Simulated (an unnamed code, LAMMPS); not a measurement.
# How settings change the result for liquid 62P2O5-12Al2O3-27MgO (mol %) at 3000 K (141 atoms), part 2 of 3

Aim: see how far forces, energy and pressure of liquid 62P2O5-12Al2O3-27MgO (mol %) at 3000 K (141 atoms) move when the settings change, and what each change costs. A setting counts as converged where the r.m.s. difference of forces stays under 1 % of the r.m.s. force.

unnamed code; Kohn-Sham DFT, PBE, PAW (set soft_2), plane waves.

The cell: 32 P, 6 Al, 7 Mg and 96 O. The network of bonds at the start is that of the classical potential that made the cell. Only the Γ point is sampled, in a cell whose shortest periodic width is 12 Å.

So far. Step 3 (Plane-wave single point): The r.m.s. force component of 2.7 eV/Å and the pressure of 3.4 GPa set the scale for the differences below.

### Step 4. Charge +1 (smearing 0.025 eV, spin polarised)

One electron is taken out with the atoms held, which probes the frontier levels; spin is allowed. Besides, the occupations change to fermi-dirac smearing of 0.025 eV.

Contents of input.yaml:

```yaml
crystal:
  lattice:
    - [12.4168, 0.0, 0.0]
    - [0.0, 12.4168, 0.0]
    - [0.0, 0.0, 12.4168]
  atoms:
    [... the 141 atom lines of step 3 ...]
total_charge: 1
kpoints:
  mp_grid: { grid: [1, 1, 1] }
hamiltonian:
  xc: pbe
scf:
  occupations: { method: fermi_dirac, width: 0.025 }
output:
  forces: true
  stress: true
  populations: true
  dos:
    method: { smearing: { sigma: 0.1 } }
    de: 0.1
    projected: { site_lists: { Al: [Al], Mg: [Mg], O: [O], P: [P] } }
  eigenvalues: true
  write_density: true
  write_potential: true
  volumetric_format: npy
magnetization:
  spin_polarized: true
```

Command:

```
$ dft run input.yaml --threads 4 --pin off --max-ram 8192MiB --backend cpu --events-out ev --progress --plain --runs-dir out
```

Numbers of over 12 decimals in the logs are rounded to 6 here.

What it wrote:

```text
[...]
Crystal: 141 atoms, lattice volume = 1914.384 Å³
Basis set: ecut = 420 eV, 37529 PW (Γ), exchange–correlation on 180×180×180 points (8 copies of the dense FFT grid, shifted against one another)
Bands: 553, of which v1, the nominal top of the filled ones, is band 412 counted from 1 (411 counted from 0)
Symmetry: 1 space group operations
[...]
k-points: 1
[...]
SCF iter   1: F=—  HF=-95454.830880 eV  |F-HF|=—  |Δ(HF+E_count)|=         —  Δρ=6.32e-2 (↑6.32e-2 ↓6.32e-2)  dr2=3.17e2  dr2_m=0.00e0  M=0.000 μB ∫|m|=0.000 μB  β_m=0.30  ethr=3.10e-3  ⟨swp⟩=6.0  Hψ=2442  notcnv=0  defer=120
[...]
spin=Collinear: Resta preconditioning applied to the charge; magnetization (m = ρ↑ − ρ↓) channel mixes plain (no charge-response kernel on spin).
SCF iter   2: F=—  HF=-95381.738877 eV  |F-HF|=—  |Δ(HF+E_count)|=    7.31e1  Δρ=3.11e-2 (↑3.11e-2 ↓3.11e-2)  dr2=8.37e1  dr2_m=0.00e0  M=0.000 μB ∫|m|=0.000 μB  β_m=0.42  ethr=3.10e-3  ⟨swp⟩=3.0  Hψ=1028  notcnv=0  defer=137
SCF iter   3: F=—  HF=-95363.027898 eV  |F-HF|=—  |Δ(HF+E_count)|=    1.87e1  Δρ=1.72e-2 (↑1.72e-2 ↓1.72e-2)  dr2=2.18e1  dr2_m=0.00e0  M=0.000 μB ∫|m|=0.000 μB  β_m=0.45  ethr=3.10e-3  ⟨swp⟩=5.0  Hψ=1515  notcnv=0  defer=136
[...]
SCF iter  35: F=—  HF=-95358.413165 eV  |F-HF|=—  |Δ(HF+E_count)|=  6.69e-10  Δρ=6.04e-7 (↑2.69e-7 ↓6.04e-7)  dr2=1.38e-8  dr2_m=1.33e-9  M=0.997 μB ∫|m|=1.126 μB  β_m=0.44  ethr=8.32e-12  ⟨swp⟩=10.0  Hψ=6203  notcnv=0
SCF iter  36: F=-95358.413164 eV  HF=-95358.413165 eV  |F-HF|=5.21e-9  |Δ(HF+E_count)|=  3.20e-10  Δρ=4.14e-7 (↑1.10e-7 ↓4.14e-7)  dr2=6.58e-9  dr2_m=6.97e-10  M=0.997 μB ∫|m|=1.126 μB  ethr=1.68e-12  ⟨swp⟩=9.0  Hψ=5527  notcnv=0
SCF 1 converged in 36 iterations: F = -95358.413164 eV  dr2 = 6.58e-9
[...]
WARN: The input density's exchange-correlation potential varies sharply where the density is thin. Do not read a vacuum level from v_tot or v_xc, or from such a field of the output density. On a cell that repeats whose density bears no net charge and no dipole along the vacuum's axis use v_es (v_loc + v_h of the components); [...]
SCF converged after 36 iterations
Magnetization: 0.9975 μB (411.9987 up, 411.0013 down)
Absolute magnetization: 1.1271 μB (∫|ρ↑−ρ↓|, with the PAW one-centre terms)
[...]
Per-site moments (μB) at R_I (Å): [(3.2734972764310296e-6, 0.582979), (-2.0363143820426408e-5, 0.594350), (-6.311276300058818e-5, 0.597078), (-3.4586286436328483e-5, 0.596739), (-2.470704967305248e-5, 0.599509), [...]
Free energy (F): -95358.413164 eV
[...]
Internal energy: -95358.370393 eV  (E = F + TS)
E sigma→0 (E₀):  -95358.391779 eV
Entropy (-TS):   -0.042771 eV (-0.303 meV/atom)
Fermi energy:    4.422018 eV
[...]
Σ components = -95358.413164   (vs F -95358.413164, Δ=0.00e0)
--- Forces (eV/Å), atoms counted from 1 ---
  atom   1  P     -7.53106895    -0.08351134    -4.29711566
  atom   2  P     -3.65557782     6.01174152    -6.84466361
  atom   3  P      0.60774162    -1.23142592     4.49996079
  atom   4  P     -3.61013888     2.07374434    -0.06205983
[...]
atom 141  O      1.65224150     0.58506667    -4.22111295
  max |Σ_I F_I| component: 3.47e-5 eV/Å
--- Stress (GPa, compression-positive) ---
        4.346548      -1.764750       3.388286
       -1.764750       0.180112       0.104695
        3.388283       0.104694       5.295267
  P = ⅓ Tr σ = 3.2740 GPa (32.740 kbar)
--- Band table (eV) ---
[...]
--- Löwdin populations: 141 sites ---
  site symbol       q [e]    m [muB]
     0      P      2.7953    -0.0001
     1      P      2.8372    -0.0001
     2      P      2.7586    -0.0004
[...]
140      O      6.7216     0.0026
  spilling = 0.016141 (of n_electrons = 823.000000)
```

Wall time 16 min (4 threads of Arm Neoverse N1, shared host); peak memory 5.1 GiB; 31 min of CPU time.

The program notes that spin was on with no starting moments, the stability of the SCF solution was not settled and the exchange-correlation potential is rough where the density is thin.

Keys that differ from the reference: magnetization.spin_polarized = true, scf.occupations.width = 0.025 and total_charge = 1.

Forces differ from the reference by 135 meV/Å r.m.s., 5.1 % of their size. It took 16 min and 36 cycles; the reference's time can't be set against it, since the two runs asked for unlike analyses. The charged cell sits on a uniform background, and 3 levels, counted over both spins, are partly filled, with a moment of 1.00 μB; smearing, self-interaction or a start without moments can each leave the charge so.

Numbers from this run:

* free energy: -95358.4132 eV
* free energy per atom: -676.3008 eV/atom
* SCF cycles: 36
* pressure: 3.274 GPa
* r.m.s. force component: 2.649 eV/Å
* longest force: 10.46 eV/Å
* Fermi energy: 4.422 eV
* levels partly filled by over 2 per cent: 3
* total moment: 0.9975 μB
* absolute moment: 1.127 μB
* spilling of the projection: 0.01614

Length of the force by element:

```
element  coordination  atoms  mean length of the force (eV/Å)  spread  least  most
     Al           all      6                             4.32    2.92   1.78  9.67
     Mg           all      7                             2.45   0.836   1.46  3.94
      O           all     96                             3.58    2.10  0.607  10.5
      P           all     32                             5.37    2.37  0.559  9.82
```

Löwdin charges by element (they lack the spilled electrons, 0.094 e an atom on average):

```csv
element,coordination,atoms,mean charge (e),spread,least,most
Al,all,6,1.37,0.0278,1.32,1.40
Mg,all,7,1.65,0.018,1.63,1.69
O,all,96,-0.788,0.0839,-0.995,-0.653
P,all,32,2.19,0.0579,2.03,2.29
```

Magnetic moments by element:

```
element  coordination  atoms  mean moment (μB)  spread    least   most
     Al           all      6           -1.0e-4  1.0e-4  -2.0e-4      0
     Mg           all      7                 0  1.0e-4  -3.0e-4      0
      O           all     96            0.0076  0.0226  -8.0e-4  0.174
      P           all     32           -2.0e-4  4.0e-4  -0.0019      0
```

States in the cell by windows of 1 eV, zero at the Fermi level; the larger projections on atomic orbitals stand beside the total:

```csv
from (eV),to (eV),total up,total down,O p,P p,O s
-14,-13,4.1,4.1,4.9,1.2,0.9
-13,-12,6.8,6.7,8.3,2.1,1.4
-12,-11,8.1,8.1,10.4,3.1,1.2
-11,-10,9.0,9.0,12.1,3.7,0.9
-10,-9,9.1,9.1,12.3,2.6,1.3
-9,-8,13.8,13.8,19.9,3.3,2.3
-8,-7,23.8,23.8,36.8,4.6,3.6
-7,-6,30.8,30.6,50.3,4.5,3.7
-6,-5,35.8,35.9,61.6,3.8,3.4
-5,-4,34.9,34.5,61.5,2.9,2.3
-4,-3,39.6,39.6,72.9,2.1,1.4
-3,-2,30.2,30.5,56.7,1.3,0.7
-2,-1,21.5,20.7,39.7,0.8,0.4
-1,0,14.5,14.1,27.4,0.3,0.2
0,1,1.5,2.9,2.0,0.4,0.5
1,2,6.0,6.0,3.3,2.7,1.3
2,3,6.6,6.6,2.5,2.6,1.4
3,4,11.2,11.2,4.1,5.5,2.2
4,5,13.7,13.7,4.5,7.9,2.6
```

Between -26 and -14 eV lie 204 more states.

The stored curve holds about 767 of the 823 electrons; the rest, give or take the few that broadening carries across the Fermi level, lie in deeper levels below its range.

The levels nearest the highest filled one (over half full), pooled over k-points and spins:

```
level less the highest filled one (eV)  occupation
                                -0.238           1
                                -0.168       0.999
                                -0.163       0.999
                                -0.158       0.999
                               -0.0449       0.902
                                     0       0.603
                                0.0106       0.499
                                 0.392           0
                                 0.393           0
                                  1.01           0
                                  1.01           0
                                  1.13           0
```

Spin density in the ab plane at fractional z = 0.334, with atoms of P and Al and Mg and O within 0.2 Å of it.

Values in units of 1e-2 e/Å³, 13 rows by 16 columns, each cell a mean:
```
0.0 0.0 0.0 0.0 0.0 0.0 0.0 0.0 0.0 0.0 0.0 0.0 0.0 0.0 0.0 0.0
0.0 0.0 0.0 0.0 0.0 0.0 0.0 0.0 0.0 0.0 0.0 0.0 0.0 0.0 0.0 0.0
0.0 0.0 0.0 0.0 0.0 0.0 0.0 0.0 0.0 0.0 0.0 0.0 0.0 0.0 0.0 0.0
0.0 0.0 0.0 0.0 0.1 0.0 0.0 0.0 0.0 0.0 0.0 0.0 0.0 0.0 0.0 0.0
0.0 0.0 0.0 0.2 0.4 0.0 0.0 0.0 0.0 0.0 0.0 0.0 0.0 0.0 0.0 0.0
0.0 0.0 0.0 0.0 0.1 0.0 0.0 0.0 0.2 0.0 0.0 0.0 0.0 0.0 0.0 0.0
0.0 0.0 0.2 0.3 0.0 0.0 0.0 0.0 0.2 0.0 0.0 0.0 0.0 0.0 0.0 0.0
0.0 0.0 0.0 0.1 0.0 0.1 0.1 0.0 0.0 0.0 0.0 0.0 0.0 0.0 0.0 0.0
0.0 0.0 0.0 0.0 0.0 1.2 2.4 0.0 0.0 0.0 0.0 0.0 0.0 0.0 0.0 0.0
0.0 0.0 0.0 0.0 0.0 0.8 2.0 0.1 0.0 0.0 0.0 0.0 0.0 0.0 0.0 0.0
0.0 0.0 0.0 0.0 0.0 0.0 0.0 0.0 0.0 0.0 0.0 0.0 0.0 0.0 0.0 0.0
0.0 0.0 0.0 0.0 0.0 0.0 0.0 0.0 0.0 0.0 0.0 0.0 0.0 0.0 0.0 0.0
0.0 0.0 0.0 0.0 0.0 0.0 0.0 0.0 0.0 0.0 0.0 0.0 0.0 0.0 0.0 0.0
```
Columns run along a (12.4 Å), rows up along b (12.4 Å). Atoms in or near the plane, at fractional coordinates: P at (0.63, 0.59), Al at (0.39, 0.56), Mg at (0.75, 0.78), O at (0.95, 0.51), O at (0.10, 0.11), O at (0.02, 0.31), O at (0.38, 0.31).

Valence density in the ab plane at fractional z = 0.334, with atoms of P and Al and Mg and O within 0.2 Å of it. It is the smooth field of the valence electrons, not physical close to the nuclei.

Values in units of 1e0 e/Å³, 13 rows by 16 columns, each cell a mean:
```
0.3 1.2 0.5 0.1 0.1 0.1 0.1 0.1 0.0 0.0 0.0 0.0 0.0 0.1 0.0 0.0
0.6 3.0 0.6 0.0 0.0 0.4 1.7 0.6 0.1 0.0 0.0 0.0 0.1 0.1 0.0 0.0
0.1 0.2 0.1 0.0 0.0 0.2 0.7 0.6 0.5 0.1 0.0 3.9 9.8 0.1 0.0 0.0
0.5 0.1 0.0 0.2 0.3 0.1 0.1 0.7 1.8 0.4 0.1 1.0 2.3 0.1 0.1 0.4
0.7 0.2 0.1 0.5 1.1 0.3 0.1 0.2 0.3 0.4 0.5 0.4 0.1 0.1 0.3 0.6
0.4 0.1 0.0 0.1 0.2 0.1 0.1 0.9 2.4 0.9 0.5 0.4 0.1 0.1 0.7 1.7
0.5 0.0 0.0 0.1 0.1 0.2 0.1 0.8 2.1 0.5 0.5 0.3 0.1 0.1 1.9 4.6
0.2 0.1 0.0 0.1 0.1 0.2 0.2 0.1 0.1 0.0 0.1 0.1 0.5 1.0 0.7 0.6
4.2 0.9 0.3 0.3 0.2 2.2 3.5 0.3 0.0 0.0 0.0 0.1 0.3 0.7 0.4 1.2
2.3 0.9 0.8 0.8 0.2 1.1 1.8 0.2 0.0 0.0 0.1 0.1 0.1 0.1 0.1 0.5
0.2 0.9 0.6 0.1 0.0 0.0 0.0 0.0 0.0 0.1 0.2 0.2 0.0 0.0 0.0 0.0
0.5 4.6 1.7 0.1 0.0 0.0 0.0 0.0 0.1 0.9 1.6 0.3 0.1 0.0 0.0 0.0
0.2 0.9 0.6 0.1 0.0 0.0 0.0 0.0 0.0 0.5 0.8 0.2 0.1 0.1 0.0 0.0
```
Columns run along a (12.4 Å), rows up along b (12.4 Å). Atoms in or near the plane, at fractional coordinates: P at (0.63, 0.59), Al at (0.39, 0.56), Mg at (0.75, 0.78), O at (0.95, 0.51), O at (0.10, 0.11), O at (0.02, 0.31), O at (0.38, 0.31).

### Step 5. Accuracy high

The program's preset is set to high. The cutoff stays at 420 eV, so this doesn't test the plane-wave basis.

input.yaml, the sections that differ from step 4:

```yaml
scf:
  occupations: { method: fermi_dirac, width: 0.05 }
output:
  forces: true
  stress: true
  populations: true
  dos:
    method: { smearing: { sigma: 0.1 } }
    de: 0.1
    projected: { site_lists: { Al: [Al], Mg: [Mg], O: [O], P: [P] } }
  eigenvalues: true
accuracy: high
# crystal, kpoints, hamiltonian: as in step 4
# total_charge: removed
# magnetization: removed
```

What it wrote:

```text
[...]
Crystal: 141 atoms, lattice volume = 1914.384 Å³
Basis set: ecut = 420 eV, 37529 PW (Γ), exchange–correlation on 192×192×192 points (8 copies of the dense FFT grid, shifted against one another)
Bands: 553, of which v1, the nominal top of the filled ones, is band 412 counted from 1 (411 counted from 0)
Symmetry: 1 space group operations
[...]
k-points: 1
[...]
SCF iter   1: F=—  HF=-95354.378973 eV  |F-HF|=—  |Δ(HF+E_count)|=         —  Δρ=8.19e-3  dr2=2.26e0  ethr=1.77e-3  ⟨swp⟩=6.0  Hψ=2640  notcnv=0  defer=127
[...]
SCF iter  21: F=—  HF=-95353.823033 eV  |F-HF|=—  |Δ(HF+E_count)|=  8.73e-11  Δρ=3.04e-7  dr2=1.79e-9  ethr=1.00e-12  ⟨swp⟩=6.0  Hψ=1875  notcnv=0
SCF iter  22: F=-95353.823033 eV  HF=-95353.823033 eV  |F-HF|=8.44e-10  |Δ(HF+E_count)|=  5.82e-11  Δρ=2.32e-7  dr2=1.09e-9  ethr=1.00e-12  ⟨swp⟩=5.0  Hψ=1593  notcnv=0
SCF 1 converged in 22 iterations: F = -95353.823033 eV  dr2 = 1.09e-9
[...]
SCF converged after 22 iterations
Free energy (F): -95353.823033 eV
[...]
Internal energy: -95353.737668 eV  (E = F + TS)
E sigma→0 (E₀):  -95353.780350 eV
Entropy (-TS):   -0.085365 eV (-0.605 meV/atom)
Fermi energy:    4.795250 eV
[...]
Σ components = -95353.823033   (vs F -95353.823033, Δ=0.00e0)
--- Forces (eV/Å), atoms counted from 1 ---
  atom   1  P     -7.62073184    -0.07719947    -4.28535021
  atom   2  P     -3.54559139     6.04013610    -6.87963873
  atom   3  P      0.78027793    -1.32317007     4.42737757
  atom   4  P     -3.75687089     2.02415121    -0.00892274
[...]
atom 141  O      1.72610009     0.66250947    -4.23737421
  max |Σ_I F_I| component: 3.08e-5 eV/Å
--- Stress (GPa, compression-positive) ---
        4.446371      -1.852958       3.381151
       -1.852958       0.346439       0.025432
        3.381148       0.025431       5.463210
  P = ⅓ Tr σ = 3.4187 GPa (34.187 kbar)
--- Band table (eV) ---
[...]
--- Löwdin populations: 141 sites ---
  site symbol       q [e]
     0      P      2.7982
     1      P      2.8409
     2      P      2.7644
[...]
140      O      6.7243
  spilling = 0.016198 (of n_electrons = 824.000000)
```

Wall time 3.1 min (4 threads); peak memory 3.1 GiB; 11 min of CPU time.

Forces differ from the reference by 0.02 meV/Å r.m.s., 7.0e-4 % of their size, well within a tolerance of 1 %.

### Step 6. K-mesh 2×2×2

Large cells are often run on few k-points; this run checks whether the reference had enough.

input.yaml, the sections that differ from step 5:

```yaml
kpoints:
  mp_grid: { grid: [2, 2, 2] }
output:
  forces: true
  stress: true
  populations: true
  dos:
    method: { smearing: { sigma: 0.15 } }
    de: 0.1
    projected: { site_lists: { Al: [Al], Mg: [Mg], O: [O], P: [P] } }
  eigenvalues: true
# crystal, hamiltonian, scf: as in step 5
# accuracy: removed
```

What it wrote:

```text
Engine: dft, aarch64-unknown-linux-gnu
Pseudopotentials: kind: paw
Pseudopotential: P, paw, valence charge 5, recommended cutoff 420 eV (normal), P.paw
Pseudopotential: Al, paw, valence charge 3, recommended cutoff 420 eV (normal), Al.paw
Pseudopotential: Mg, paw, valence charge 10, recommended cutoff 420 eV (normal), Mg.paw
Pseudopotential: O, paw, valence charge 6, recommended cutoff 420 eV (normal), O.paw
Functional definition: PBE
  parameter kappa = 0.804
  parameter beta = 0.066725
  exchange = pbe_x(kappa = kappa, mu = beta*pi^2/3)
  correlation = pbe_c(beta = beta)
Crystal: 141 atoms, lattice volume = 1914.384 Å³
Basis set: ecut = 420 eV, 37529 PW (Γ), exchange–correlation on 180×180×180 points (8 copies of the dense FFT grid, shifted against one another)
Bands: 553, of which v1, the nominal top of the filled ones, is band 412 counted from 1 (411 counted from 0)
Symmetry: 1 space group operations
Space group: P1 (ITA 1), of the structure as read, at distance tolerance 1.2e-4 Å
k-points: 8
Non-local potential: P, projectors of the file, l = 0: 2, l = 1: 2, l = 2: 2
Non-local potential: Al, projectors of the file, l = 0: 2, l = 1: 2, l = 2: 1
Non-local potential: Mg, projectors of the file, l = 0: 3, l = 1: 2, l = 2: 1
Non-local potential: O, projectors of the file, l = 0: 2, l = 1: 2, l = 2: 1
PAW form: soft (Blöchl's): semilocal exchange-correlation on the pseudo side does not see the compensation charge
PAW one-centre angular grid: P, 110 points (default); XC on 64 Gauss nodes
PAW one-centre angular grid: Al, 110 points (default); XC on 64 Gauss nodes
PAW one-centre angular grid: Mg, 110 points (default); XC on 64 Gauss nodes
PAW one-centre angular grid: O, 110 points (default); XC on 64 Gauss nodes
Initial density: superposition of atomic densities (neutral atoms: chi_scale 0, normalization atom), corrected by the library's trained network
Initial wavefunctions: pseudopotential atomic-orbital guess
Functional: x = pbe(κ = 0.804, μ = 0.219515), c = pbe(β = 0.066725)
SCF iter   1: F=—  HF=-95354.414837 eV  |F-HF|=—  |Δ(HF+E_count)|=         —  Δρ=8.16e-3  dr2=2.25e0  ethr=1.77e-3  ⟨swp⟩=6.1  Hψ=21365  notcnv=0  defer=951
preconditioner: auto → Resta (q_TF=auto, 2.371 Å⁻¹)  ε∞=3.3  [insulator: Δε(μ)=0.897 eV  Ē_g=15.507 eV  σ=0.050 eV  W_gap=1.00  n_scr=436 (ndim 8)  ℏωp=23.5 eV  f_vac=0.179  D(μ)=0.00/eV (n_scr^D=0)  ε∞_Penn≈3.3]
SCF iter   2: F=—  HF=-95353.978074 eV  |F-HF|=—  |Δ(HF+E_count)|=   4.37e-1  Δρ=7.57e-3  dr2=1.27e0  ethr=2.73e-4  ⟨swp⟩=3.0  Hψ=7621  notcnv=0  defer=1028
preconditioner: auto → LDOS  [metal: Δε(μ)=0.045 eV  Ē_g=15.478 eV  σ=0.050 eV  W_gap=0.22  n_scr=436 (ndim 8)  ℏωp=23.5 eV  f_vac=0.179  D(μ)=11.57/eV (n_scr^D=32)  β→1.0]
SCF iter   3: F=—  HF=-95353.886955 eV  |F-HF|=—  |Δ(HF+E_count)|=   9.11e-2  Δρ=3.38e-3  dr2=4.14e-1  ethr=1.54e-4  ⟨swp⟩=2.2  Hψ=7554  notcnv=0  defer=1021
SCF iter   4: F=—  HF=-95353.843400 eV  |F-HF|=—  |Δ(HF+E_count)|=   4.36e-2  Δρ=1.49e-3  dr2=4.97e-2  ethr=5.02e-5  ⟨swp⟩=3.0  Hψ=6005  notcnv=0  defer=1021
SCF iter   5: F=—  HF=-95353.839080 eV  |F-HF|=—  |Δ(HF+E_count)|=   4.32e-3  Δρ=6.38e-4  dr2=6.45e-3  ethr=6.03e-6  ⟨swp⟩=3.0  Hψ=6221  notcnv=0  defer=1021
SCF iter   6: F=—  HF=-95353.838999 eV  |F-HF|=—  |Δ(HF+E_count)|=   8.14e-5  Δρ=3.83e-4  dr2=2.89e-3  ethr=7.82e-7  ⟨swp⟩=3.0  Hψ=7484  notcnv=0  defer=1021
SCF iter   7: F=—  HF=-95353.838834 eV  |F-HF|=—  |Δ(HF+E_count)|=   1.65e-4  Δρ=1.55e-4  dr2=4.73e-4  ethr=3.51e-7  ⟨swp⟩=2.5  Hψ=6010  notcnv=0  defer=1021
SCF iter   8: F=—  HF=-95353.838821 eV  |F-HF|=—  |Δ(HF+E_count)|=   1.30e-5  Δρ=7.69e-5  dr2=1.50e-4  ethr=5.74e-8  ⟨swp⟩=3.0  Hψ=6479  notcnv=0  defer=1021
SCF iter   9: F=—  HF=-95353.838833 eV  |F-HF|=—  |Δ(HF+E_count)|=   1.24e-5  Δρ=5.24e-5  dr2=6.47e-5  ethr=1.82e-8  ⟨swp⟩=2.1  Hψ=5918  notcnv=0  defer=1021
[...]
SCF iter  13: F=—  HF=-95353.838241 eV  |F-HF|=—  |Δ(HF+E_count)|=   1.83e-7  Δρ=8.50e-6  dr2=1.39e-6  ethr=3.85e-10  ⟨swp⟩=3.0  Hψ=6224  notcnv=0  defer=1021
SCF iter  14: F=—  HF=-95353.838241 eV  |F-HF|=—  |Δ(HF+E_count)|=   6.70e-8  Δρ=5.80e-6  dr2=6.67e-7  ethr=1.68e-10  ⟨swp⟩=2.2  Hψ=5917  notcnv=0  defer=1021
SCF iter  15: F=—  HF=-95353.838241 eV  |F-HF|=—  |Δ(HF+E_count)|=   2.28e-8  Δρ=3.82e-6  dr2=2.99e-7  ethr=8.09e-11  ⟨swp⟩=2.9  Hψ=5823  notcnv=0  defer=1021
SCF iter  16: F=—  HF=-95353.838241 eV  |F-HF|=—  |Δ(HF+E_count)|=   2.15e-8  Δρ=2.57e-6  dr2=1.35e-7  ethr=3.62e-11  ⟨swp⟩=2.9  Hψ=6091  notcnv=0  defer=1021
SCF iter  17: F=-95353.838241 eV  HF=-95353.838241 eV  |F-HF|=2.53e-8  |Δ(HF+E_count)|=   1.38e-8  Δρ=1.38e-6  dr2=3.81e-8  ethr=1.21e-11  ⟨swp⟩=19.6  Hψ=30524  notcnv=0
SCF 1 converged in 17 iterations: F = -95353.838241 eV  dr2 = 3.81e-8
[...]
```

It took 53 min on 4 threads; peak memory 7.2 GiB.

The run was cut off at the time limit after its SCF cycle had converged; no result of it is taken.

Runs without a result: k-mesh 2×2×2 (cut at the time limit).

### Step 7. Cost against change

Differences are against the plane-wave reference (Kohn-Sham DFT, PBE, PAW (set soft_2), plane waves), whose r.m.s. force component is 2.67 eV/Å. Energies are set beside the reference only for runs with its functional, potentials and electron count. Times are for 4 threads of Arm Neoverse N1, shared host. The reference's time includes ELF and grids, which some other runs skip.

| run | Δ force, r.m.s. (meV/Å) | share of r.m.s. force (%) | Δ energy (meV/atom) | Δ pressure (GPa) | cycles | time | host memory (GiB) |
| --- | --- | --- | --- | --- | --- | --- | --- |
| reference | - | - | - | - | 17 | 5.7 min | 3.0 |
| charge +1 (smearing 0.025 eV, spin polarised) | 135 | 5.06 | - | - | 36 | 16 min | 5.1 |
| accuracy high | 0.02 | 7.0e-4 | 0 | 0 | 22 | 3.1 min | 3.1 |

(Part 2 of 3 ends here.)

[Logs are printed without paths, hosts, clocks, repeated set-up lines and the standing remarks that a program may print on its own settings, such as how far it seeks lower states.]

[Hosts, paths, dates, database ids (printed as entryN), source tags and the programs' standing remarks are cut or masked in the printed files.]
